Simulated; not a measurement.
# A frame of amorphous polyoxymethylene (as short chains C9O8H20) from 400 K (111 atoms) under strain, part 2 of 4

How stiff is a frame of amorphous polyoxymethylene (as short chains C9O8H20) from 400 K (111 atoms), and how do its levels respond to strain?

Kohn-Sham DFT, PBE+D4, PAW (set soft_2), plane waves.

The cell: 27 C, 24 O and 60 H. The network of contacts between molecules at the start is that of the classical potential that made the cell. Sampling is at Γ alone.

So far. Step 2 (Single point at the start): The r.m.s. force at the start is 1.1 eV/Å.

## 3. Cell and atoms relaxed

Cell and atoms are freed together, to release stress as well as forces.

input.yaml reads:

```yaml
crystal:
  lattice:
    - [10.1109, 0.0, 0.0]
    - [0.0, 10.1109, 0.0]
    - [0.0, 0.0, 10.1109]
  atoms:
    [... the 111 atom lines of step 2 ...]
kpoints:
  mp_grid: { grid: [1, 1, 1] }
hamiltonian:
  xc: pbe
  dispersion: d4
scf:
  occupations: { method: fermi_dirac, width: 0.025 }
output:
  forces: true
relax:
  f_tol: 0.05
  max_steps: 150
  cell: {}
```

Run with:

```sh
$ dft run input.yaml --threads 4 --pin off --max-ram 8192MiB --backend cpu --events-out ev --progress --plain --runs-dir out
```

Numbers of over 12 decimals in the logs are rounded to 6 here.

The log of the run:

```text
[...]
Crystal: 111 atoms, lattice volume = 1033.640 Å³
Basis set: ecut = 420 eV, 20197 PW (Γ), exchange–correlation on 144×144×144 points (8 copies of the dense FFT grid, shifted against one another)
Bands: 267, of which v1, the nominal top of the filled ones, is band 156 counted from 1 (155 counted from 0)
Symmetry: 1 space group operations
[...]
k-points: 1
[...]
SCF iter   1: F=—  HF=-21331.647690 eV  |F-HF|=—  |Δ(HF+E_count)|=         —  Δρ=5.84e-3  dr2=2.97e-1  ethr=1.77e-3  ⟨swp⟩=6.0  Hψ=1222  notcnv=0  defer=8
[...]
SCF iter   8: F=—  HF=-21331.608733 eV  |F-HF|=—  |Δ(HF+E_count)|=   2.18e-7  Δρ=5.90e-6  dr2=3.81e-7  ethr=1.98e-9  ⟨swp⟩=2.0  Hψ=313  notcnv=0  defer=106
SCF iter   9: F=-21331.608734 eV  HF=-21331.608734 eV  |F-HF|=1.14e-8  |Δ(HF+E_count)|=   2.73e-7  Δρ=2.81e-6  dr2=7.59e-8  ethr=3.21e-11  ⟨swp⟩=4.0  Hψ=701  notcnv=0
SCF 1 converged in 9 iterations: F = -21331.608734 eV  dr2 = 7.59e-8
[...]
relax step   1: F+E_penalty+E_count = -21331.60873357 eV  Δ(F+E_penalty+E_count) = +0.000e0 eV  max|allowed force component| = 3.706e0 eV/Å  Δτ_max = 0.0000 Å  P = +3.411 GPa  Ω = 1033.640 Å³  (9 SCF iters, dr2 threshold 1.00e-7 eV, accepted)
[... from here on, the SCF cycles and remarks between the steps are left out ...]
relax step   2: F+E_penalty+E_count = -21337.00640589 eV  Δ(F+E_penalty+E_count) = -5.398e0 eV  max|allowed force component| = 1.376e0 eV/Å  Δτ_max = 0.1904 Å  P = -0.278 GPa  Ω = 1090.678 Å³  energy of the carried Pulay correction = -1.908e-1 eV  (8 SCF iters, dr2 threshold 1.11e-5 eV, accepted)
relax step   3: F+E_penalty+E_count = -21338.00671930 eV  Δ(F+E_penalty+E_count) = -1.000e0 eV  max|allowed force component| = 6.628e-1 eV/Å  Δτ_max = 0.1935 Å  P = -0.497 GPa  Ω = 1064.919 Å³  energy of the carried Pulay correction = -1.059e-1 eV  (8 SCF iters, dr2 threshold 1.11e-5 eV, accepted)
relax step   4: F+E_penalty+E_count = -21338.22419745 eV  Δ(F+E_penalty+E_count) = -2.175e-1 eV  max|allowed force component| = 3.430e-1 eV/Å  Δτ_max = 0.2000 Å  P = -0.371 GPa  Ω = 1065.595 Å³  energy of the carried Pulay correction = -1.082e-1 eV  (7 SCF iters, dr2 threshold 1.11e-5 eV, accepted)
relax step   5: F+E_penalty+E_count = -21338.39392918 eV  Δ(F+E_penalty+E_count) = -1.697e-1 eV  max|allowed force component| = 2.217e-1 eV/Å  Δτ_max = 0.1910 Å  P = -0.201 GPa  Ω = 1054.041 Å³  energy of the carried Pulay correction = -6.944e-2 eV  (7 SCF iters, dr2 threshold 7.35e-6 eV, accepted)
relax step   6: F+E_penalty+E_count = -21338.46521930 eV  Δ(F+E_penalty+E_count) = -7.129e-2 eV  max|allowed force component| = 2.324e-1 eV/Å  Δτ_max = 0.1950 Å  P = -0.142 GPa  Ω = 1055.055 Å³  energy of the carried Pulay correction = -7.286e-2 eV  (7 SCF iters, dr2 threshold 3.07e-6 eV, accepted)
relax step   7: F+E_penalty+E_count = -21338.55021924 eV  Δ(F+E_penalty+E_count) = -8.500e-2 eV  max|allowed force component| = 4.311e-1 eV/Å  Δτ_max = 0.1903 Å  P = -0.233 GPa  Ω = 1049.203 Å³  energy of the carried Pulay correction = -5.310e-2 eV  (8 SCF iters, dr2 threshold 3.37e-6 eV, accepted)
relax step   8: F+E_penalty+E_count = -21338.60838577 eV  Δ(F+E_penalty+E_count) = -5.817e-2 eV  max|allowed force component| = 4.615e-1 eV/Å  Δτ_max = 0.1950 Å  P = +0.349 GPa  Ω = 1045.821 Å³  energy of the carried Pulay correction = -4.163e-2 eV  (7 SCF iters, dr2 threshold 1.11e-5 eV, accepted)
relax step   9: F+E_penalty+E_count = -21338.55783319 eV  Δ(F+E_penalty+E_count) = +5.055e-2 eV  max|allowed force component| = 8.113e-1 eV/Å  Δτ_max = 0.1917 Å  P = -0.920 GPa  Ω = 1051.170 Å³  energy of the carried Pulay correction = -5.975e-2 eV  (7 SCF iters, dr2 threshold 1.11e-5 eV, rejected (line search))
relax step  10: F+E_penalty+E_count = -21338.63500019 eV  Δ(F+E_penalty+E_count) = -2.661e-2 eV  max|allowed force component| = 2.015e-1 eV/Å  Δτ_max = 0.0941 Å  P = +0.039 GPa  Ω = 1051.872 Å³  energy of the carried Pulay correction = -6.212e-2 eV  (11 SCF iters, accepted)
relax step  11: F+E_penalty+E_count = -21338.66837904 eV  Δ(F+E_penalty+E_count) = -3.338e-2 eV  max|allowed force component| = 1.227e-1 eV/Å  Δτ_max = 0.0970 Å  P = -0.158 GPa  Ω = 1050.585 Å³  energy of the carried Pulay correction = -5.777e-2 eV  (7 SCF iters, dr2 threshold 2.54e-6 eV, accepted)
relax step  12: F+E_penalty+E_count = -21338.71118640 eV  Δ(F+E_penalty+E_count) = -4.281e-2 eV  max|allowed force component| = 2.538e-1 eV/Å  Δτ_max = 0.1445 Å  P = -0.192 GPa  Ω = 1047.884 Å³  energy of the carried Pulay correction = -4.863e-2 eV  (7 SCF iters, dr2 threshold 9.40e-7 eV, accepted)
relax step  13: F+E_penalty+E_count = -21338.75975722 eV  Δ(F+E_penalty+E_count) = -4.857e-2 eV  max|allowed force component| = 3.505e-1 eV/Å  Δτ_max = 0.1945 Å  P = -0.157 GPa  Ω = 1045.763 Å³  energy of the carried Pulay correction = -4.143e-2 eV  (7 SCF iters, dr2 threshold 4.03e-6 eV, accepted)
[...]
relax step  36: F+E_penalty+E_count = -21339.13439925 eV  Δ(F+E_penalty+E_count) = -2.676e-3 eV  max|allowed force component| = 2.492e-2 eV/Å  Δτ_max = 0.0574 Å  P = -0.022 GPa  Ω = 1044.163 Å³  energy of the carried Pulay correction = +7.007e-3 eV  (10 SCF iters, accepted)
[...]
relax step  39: F+E_penalty+E_count = -21339.14505669 eV  Δ(F+E_penalty+E_count) = -5.067e-3 eV  max|allowed force component| = 1.059e-1 eV/Å  Δτ_max = 0.1302 Å  P = -0.055 GPa  Ω = 1042.603 Å³  energy of the carried Pulay correction = +1.205e-2 eV  (11 SCF iters, accepted)
relax step  40: F+E_penalty+E_count = -21339.14658716 eV  Δ(F+E_penalty+E_count) = -1.530e-3 eV  max|allowed force component| = 5.482e-2 eV/Å  Δτ_max = 0.0395 Å  P = +0.013 GPa  Ω = 1042.656 Å³  energy of the carried Pulay correction = +1.181e-2 eV  (7 SCF iters, dr2 threshold 7.00e-7 eV, accepted)
relax step  41: F+E_penalty+E_count = -21339.14730167 eV  Δ(F+E_penalty+E_count) = -7.145e-4 eV  max|allowed force component| = 4.263e-2 eV/Å  Δτ_max = 0.0679 Å  P = -0.011 GPa  Ω = 1042.872 Å³  energy of the carried Pulay correction = +1.111e-2 eV  (8 SCF iters, dr2 threshold 1.88e-7 eV, accepted)
relax step  42: F+E_penalty+E_count = -21339.14824554 eV  Δ(F+E_penalty+E_count) = -9.439e-4 eV  max|allowed force component| = 4.249e-2 eV/Å  Δτ_max = 0.0000 Å  P = +0.000 GPa  Ω = 1042.872 Å³  stress off target by 1.14e-1 GPa  SCF on the basis re-selected at this cell (its energy is not comparable with the rows above)  (6 SCF iters)
relax step  43: F+E_penalty+E_count = -21339.15766736 eV  Δ(F+E_penalty+E_count) = -9.422e-3 eV  max|allowed force component| = 8.913e-2 eV/Å  Δτ_max = 0.0626 Å  P = -0.045 GPa  Ω = 1042.156 Å³  energy of the carried Pulay correction = +2.176e-3 eV  (9 SCF iters, dr2 threshold 3.25e-8 eV, accepted)
relax step  44: F+E_penalty+E_count = -21339.16178964 eV  Δ(F+E_penalty+E_count) = -4.122e-3 eV  max|allowed force component| = 2.645e-2 eV/Å  Δτ_max = 0.0426 Å  P = +0.000 GPa  Ω = 1041.428 Å³  energy of the carried Pulay correction = +4.499e-3 eV  (7 SCF iters, dr2 threshold 4.97e-7 eV, accepted)
relax step  45: F+E_penalty+E_count = -21339.16470085 eV  Δ(F+E_penalty+E_count) = -2.911e-3 eV  max|allowed force component| = 7.331e-2 eV/Å  Δτ_max = 0.0912 Å  P = -0.044 GPa  Ω = 1040.667 Å³  energy of the carried Pulay correction = +6.966e-3 eV  (11 SCF iters, accepted)
relax step  46: F+E_penalty+E_count = -21339.16332824 eV  Δ(F+E_penalty+E_count) = +1.373e-3 eV  max|allowed force component| = 1.772e-2 eV/Å  Δτ_max = 0.0307 Å  P = -0.002 GPa  Ω = 1041.452 Å³  energy of the carried Pulay correction = +4.460e-3 eV  (7 SCF iters, dr2 threshold 3.36e-7 eV, accepted)
relax step  47: F+E_penalty+E_count = -21339.15954501 eV  Δ(F+E_penalty+E_count) = +3.783e-3 eV  max|allowed force component| = 1.792e-2 eV/Å  Δτ_max = 0.0000 Å  P = +0.002 GPa  Ω = 1041.452 Å³  stress off target by 7.59e-2 GPa  SCF on the basis re-selected at this cell (its energy is not comparable with the rows above)  (6 SCF iters)
relax step  48: F+E_penalty+E_count = -21339.16786715 eV  Δ(F+E_penalty+E_count) = -8.322e-3 eV  max|allowed force component| = 3.975e-2 eV/Å  Δτ_max = 0.0573 Å  P = -0.004 GPa  Ω = 1040.210 Å³  energy of the carried Pulay correction = +4.171e-3 eV  (9 SCF iters, dr2 threshold 1.44e-8 eV, accepted)
relax step  49: F+E_penalty+E_count = -21339.15841926 eV  Δ(F+E_penalty+E_count) = +9.448e-3 eV  max|allowed force component| = 3.967e-2 eV/Å  Δτ_max = 0.0000 Å  P = -0.007 GPa  Ω = 1040.210 Å³  stress off target by 5.26e-2 GPa  SCF on the basis re-selected at this cell (its energy is not comparable with the rows above)  (5 SCF iters)
relax step  50: F+E_penalty+E_count = -21339.16108188 eV  Δ(F+E_penalty+E_count) = -2.663e-3 eV  max|allowed force component| = 5.173e-2 eV/Å  Δτ_max = 0.0716 Å  P = -0.027 GPa  Ω = 1040.119 Å³  energy of the carried Pulay correction = +2.486e-4 eV  (9 SCF iters, dr2 threshold 6.91e-9 eV, accepted)
relax step  51: F+E_penalty+E_count = -21339.16138240 eV  Δ(F+E_penalty+E_count) = -3.005e-4 eV  max|allowed force component| = 7.376e-3 eV/Å  Δτ_max = 0.0171 Å  P = -0.005 GPa  Ω = 1040.159 Å³  energy of the carried Pulay correction = +1.235e-4 eV  (7 SCF iters, dr2 threshold 1.67e-7 eV, accepted)
relax step  52: F+E_penalty+E_count = -21339.16250331 eV  Δ(F+E_penalty+E_count) = -1.121e-3 eV  max|allowed force component| = 7.343e-3 eV/Å  Δτ_max = 0.0000 Å  P = -0.004 GPa  Ω = 1040.159 Å³  stress off target by 3.12e-2 GPa  SCF on the basis re-selected at this cell (its energy is not comparable with the rows above)  (5 SCF iters)
[...]
SCF converged after 5 iterations
Free energy (F): -21339.162503 eV
[...]
Internal energy: -21339.162503 eV  (E = F + TS)
E sigma→0 (E₀):  -21339.162503 eV
Fermi energy:    2.479512 eV
[...]
Σ components = -21339.162503   (vs F -21339.162503, Δ=0.00e0)
--- Forces (eV/Å), atoms counted from 1 ---
  atom   1  C      0.00142041    -0.00040826     0.00071198
  atom   2  O      0.00119538     0.00191529    -0.00103050
  atom   3  C     -0.00184370    -0.00305720    -0.00300211
  atom   4  O     -0.00041253     0.00167108     0.00426784
[...]
atom 111  H     -0.00093826     0.00142911     0.00054534
  max |Σ_I F_I| component: 1.18e-5 eV/Å
--- Stress (GPa, compression-positive) ---
        0.017157      -0.017370      -0.008679
       -0.017371      -0.002219      -0.005391
       -0.008680      -0.005391      -0.026445
  P = ⅓ Tr σ = -0.0038 GPa (-0.038 kbar)
--- Relaxed structure (46 steps of the walk, 44 accepted, 6 SCFs on fresh bases) ---
  F+E_penalty+E_count = -21339.16250331 eV   max|allowed force component| = 7.343e-3 eV/Å   (the final SCF, on the basis selected at the relaxed cell)
  cell:  # Å, volume = 1040.1591 Å³
    - [10.793311, -0.632062, -0.164321]
    - [-0.632062, 9.955076, 0.188567]
    - [-0.164321, 0.188567, 9.722419]
  atoms:
    - { symbol: C, position: [0.321640, 0.161583, 0.639543] }
    - { symbol: O, position: [0.374208, 0.211710, 0.511584] }
    - { symbol: C, position: [0.313761, 0.314643, 0.449360] }
    - { symbol: O, position: [0.345577, 0.437038, 0.522680] }
[...]
- { symbol: H, position: [0.076788, 0.781329, 0.316824] }
```

Run time: 9 min. Hardware: 4 threads of Arm Neoverse V1, shared host; peak memory 1.1 GiB; 35 min of CPU time.

The relaxation converged after 46 steps, with a largest force component of 0.0073 eV/Å.

## 4. Single point at the relaxed geometry

The electronic structure is read at the final geometry, in a run of its own.

input.yaml reads:

```yaml
crystal:
  lattice:
    - [10.79331, -0.63206, -0.16432]
    - [-0.63206, 9.95508, 0.18857]
    - [-0.16432, 0.18857, 9.72242]
  atoms:
    - { symbol: C, position: [0.32164, 0.16158, 0.63954] }
    - { symbol: O, position: [0.37421, 0.21171, 0.51158] }
    - { symbol: C, position: [0.31376, 0.31464, 0.44936] }
    - { symbol: O, position: [0.34558, 0.43704, 0.52268] }
    - { symbol: C, position: [0.25363, 0.5252, 0.51195] }
    - { symbol: O, position: [0.24705, 0.59533, 0.38193] }
    [... 99 atom lines left out ...]
    - { symbol: H, position: [0.78561, 0.72751, 0.9424] }
    - { symbol: H, position: [0.807, 0.77426, 0.24522] }
    - { symbol: H, position: [0.81541, 0.89377, 0.09956] }
    - { symbol: H, position: [0.95215, 0.81246, 0.42395] }
    - { symbol: H, position: [0.08135, 0.94064, 0.39908] }
    - { symbol: H, position: [0.07679, 0.78133, 0.31682] }
kpoints:
  mp_grid: { grid: [1, 1, 1] }
hamiltonian:
  xc: pbe
  dispersion: d4
scf:
  occupations: { method: fermi_dirac, width: 0.025 }
output:
  forces: true
  stress: true
  populations: true
  dos:
    method: { smearing: { sigma: 0.08 } }
    de: 0.1
    projected: { site_lists: { C: [C], H: [H], O: [O] } }
  eigenvalues: true
  write_density: true
  write_potential: true
  volumetric_format: npy
  elf: true
```

The log of the run:

```text
[...]
Crystal: 111 atoms, lattice volume = 1040.160 Å³
Basis set: ecut = 420 eV, 20289 PW (Γ), exchange–correlation on 150×144×144 points (8 copies of the dense FFT grid, shifted against one another)
Bands: 267, of which v1, the nominal top of the filled ones, is band 156 counted from 1 (155 counted from 0)
Symmetry: 1 space group operations
[...]
k-points: 1
[...]
SCF iter   1: F=—  HF=-21339.175083 eV  |F-HF|=—  |Δ(HF+E_count)|=         —  Δρ=5.53e-3  dr2=2.33e-1  ethr=1.77e-3  ⟨swp⟩=6.0  Hψ=1201  notcnv=0  defer=4
[...]
SCF iter   9: F=-21339.162499 eV  HF=-21339.162499 eV  |F-HF|=5.24e-10  |Δ(HF+E_count)|=   1.50e-7  Δρ=1.68e-6  dr2=2.75e-8  ethr=3.21e-11  ⟨swp⟩=16.0  Hψ=2037  notcnv=0
SCF 1 converged in 9 iterations: F = -21339.162499 eV  dr2 = 2.75e-8
[...]
SCF converged after 9 iterations
Free energy (F): -21339.162499 eV
[...]
Internal energy: -21339.162499 eV  (E = F + TS)
E sigma→0 (E₀):  -21339.162499 eV
Fermi energy:    2.479563 eV
[...]
--- Forces (eV/Å), atoms counted from 1 ---
  atom   1  C      0.00193700     0.00014246     0.00128471
  atom   2  O      0.00048072     0.00136883    -0.00003144
  atom   3  C     -0.00097006    -0.00131299    -0.00380081
  atom   4  O     -0.00143912     0.00147847     0.00354920
  atom   5  C      0.00397375    -0.00328575     0.00398670
  atom   6  O      0.00221431     0.00453730     0.00044531
  atom   7  C     -0.00565101     0.00010285    -0.00228385
  atom   8  O      0.00404136    -0.00162928     0.00101401
  atom   9  C     -0.00252563    -0.00100531    -0.00161178
  atom  10  O     -0.00115917     0.00017949    -0.00001866
  atom  11  C     -0.00281418    -0.00188744     0.00163815
  atom  12  O      0.00078281    -0.00069738    -0.00152388
  atom  13  C      0.00086645     0.00128297     0.00040839
  atom  14  O     -0.00112582    -0.00033285     0.00086986
[...]
atom 110  H      0.00088473     0.00036737     0.00046535
  atom 111  H     -0.00055834     0.00049103     0.00059147
  max |Σ_I F_I| component: 5.97e-5 eV/Å
--- Stress (GPa, compression-positive) ---
        0.017731      -0.017359      -0.008588
       -0.017360      -0.002968      -0.005754
       -0.008589      -0.005754      -0.026374
  P = ⅓ Tr σ = -0.0039 GPa (-0.039 kbar)
--- Band table (eV) ---
[...]
--- Löwdin populations: 111 sites ---
  site symbol       q [e]
     0      C      4.2315
     1      O      6.3205
     2      C      3.8529
[...]
110      H      0.8217
  spilling = 0.013397 (of n_electrons = 312.000000)
```

It took 14 s on 4 threads; peak memory 1.1 GiB.

Read from the output:

- free energy: -21339.1625 eV
- free energy per atom: -192.2447 eV/atom
- SCF cycles: 9
- pressure: -0.003871 GPa
- r.m.s. force component: 0.002 eV/Å
- longest force: 0.01085 eV/Å
- Fermi energy: 2.48 eV
- gap (highest filled to lowest empty level): 5.493 eV
- spilling of the projection: 0.0134

## 5. Volume -3 %

The relaxed cell is scaled evenly and the atoms are relaxed again; the stress at the end gives one point of P(V).

input.yaml, the sections that differ from step 4:

```yaml
crystal:
  lattice:
    - [10.68428, -0.62568, -0.16266]
    - [-0.62568, 9.85452, 0.18667]
    - [-0.16266, 0.18667, 9.62421]
  atoms:
    [... the 111 atom lines of step 4 ...]
output:
  forces: true
  eigenvalues: true
  stress: true
relax:
  f_tol: 0.05
  max_steps: 70
# kpoints, hamiltonian, scf: as in step 4
```

The log of the run:

```text
Warning: output.stress: scf.convergence.dr2_threshold = 1e-7 eV (the SCF's general default) is looser than the 1.08e-8 eV advised for a printed stress (1e-10 eV for each atom of the cell: 111, of which 108 are counted). What an SCF threshold leaves in a stress goes as its square root, and in the free energy as the threshold itself, and one threshold admits the most on a small cell: [...]
[...]
Crystal: 111 atoms, lattice volume = 1008.955 Å³
Basis set: ecut = 420 eV, 19753 PW (Γ), exchange–correlation on 144×144×144 points (8 copies of the dense FFT grid, shifted against one another)
Bands: 267, of which v1, the nominal top of the filled ones, is band 156 counted from 1 (155 counted from 0)
Symmetry: 1 space group operations
[...]
k-points: 1
[...]
SCF iter   1: F=—  HF=-21338.875443 eV  |F-HF|=—  |Δ(HF+E_count)|=         —  Δρ=5.75e-3  dr2=2.42e-1  ethr=1.77e-3  ⟨swp⟩=6.0  Hψ=1213  notcnv=0  defer=4
[...]
SCF iter   5: F=—  HF=-21338.855464 eV  |F-HF|=—  |Δ(HF+E_count)|=   3.51e-4  Δρ=9.91e-5  dr2=1.20e-4  ethr=3.55e-7  ⟨swp⟩=2.0  Hψ=297  notcnv=0  defer=106
SCF iter   6: F=-21338.855509 eV  HF=-21338.855516 eV  |F-HF|=7.44e-6  |Δ(HF+E_count)|=   5.22e-5  Δρ=4.64e-5  dr2=1.72e-5  ethr=2.00e-8  ⟨swp⟩=10.0  Hψ=1519  notcnv=0
SCF 1 converged in 6 iterations: F = -21338.855509 eV  dr2 = 1.72e-5
[...]
relax step   1: F+E_penalty+E_count = -21338.85550854 eV  Δ(F+E_penalty+E_count) = +0.000e0 eV  max|allowed force component| = 5.040e-1 eV/Å  Δτ_max = 0.0000 Å  (6 SCF iters, dr2 threshold 6.25e-5 eV, accepted)
[...]
relax step   2: F+E_penalty+E_count = -21339.11015470 eV  Δ(F+E_penalty+E_count) = -2.546e-1 eV  max|allowed force component| = 2.515e-1 eV/Å  Δτ_max = 0.0396 Å  (6 SCF iters, dr2 threshold 1.59e-5 eV, accepted)
[...]
relax step   3: F+E_penalty+E_count = -21339.15216963 eV  Δ(F+E_penalty+E_count) = -4.201e-2 eV  max|allowed force component| = 7.374e-2 eV/Å  Δτ_max = 0.0500 Å  (7 SCF iters, dr2 threshold 3.95e-6 eV, accepted)
[...]
relax step   4: F+E_penalty+E_count = -21339.15458442 eV  Δ(F+E_penalty+E_count) = -2.415e-3 eV  max|allowed force component| = 2.569e-2 eV/Å  Δτ_max = 0.0337 Å  (8 SCF iters, accepted)
SCF converged after 8 iterations
Free energy (F): -21339.154584 eV
[...]
Internal energy: -21339.154584 eV  (E = F + TS)
E sigma→0 (E₀):  -21339.154584 eV
Fermi energy:    2.704381 eV
[...]
Σ components = -21339.154584   (vs F -21339.154584, Δ=0.00e0)
--- Forces (eV/Å), atoms counted from 1 ---
  atom   1  C     -0.01137159    -0.00572263     0.01349391
  atom   2  O      0.00128772     0.00163360    -0.01175460
  atom   3  C     -0.01004952    -0.00669229    -0.00759305
  atom   4  O     -0.00057035     0.00995199     0.00108683
[...]
atom 111  H     -0.00650547     0.00677262    -0.00110787
  max |Σ_I F_I| component: 1.44e-4 eV/Å
--- Stress (GPa, compression-positive) ---
        0.205062      -0.032952      -0.005749
       -0.032953       0.186362      -0.008676
       -0.005750      -0.008676       0.138776
  P = ⅓ Tr σ = 0.1767 GPa (1.767 kbar)
--- Band table (eV) ---
[...]
--- Relaxed structure (4 steps of the walk, 4 accepted, 0 SCFs on fresh bases) ---
  F+E_penalty+E_count = -21339.15458442 eV   max|allowed force component| = 2.569e-2 eV/Å
  atoms:
    - { symbol: C, position: [0.322417, 0.158037, 0.640980] }
    - { symbol: O, position: [0.374367, 0.208434, 0.511174] }
    - { symbol: C, position: [0.313121, 0.312674, 0.449042] }
    - { symbol: O, position: [0.346212, 0.436138, 0.523000] }
[...]
- { symbol: H, position: [0.077162, 0.779927, 0.317160] }
```

Elapsed: 47 s, on 4 threads; peak memory 1.1 GiB; 3 min of CPU time.

The program notes that the SCF threshold is loose for the stress.

The relaxation converged after 4 steps, 0.299 eV below its start, with a largest force component of 0.026 eV/Å.

Volume -3 %: the energy stands 0.00791 eV above that of the reference, at a pressure of 0.177 GPa.

[end of part 2 of 4]

[Logs are printed without paths, hosts, clocks, repeated set-up lines and the standing remarks that a program may print on its own settings, such as how far it seeks lower states.]

[Hosts, paths, dates, database ids (printed as entryN), source tags and the programs' standing remarks are cut or masked in the printed files.]
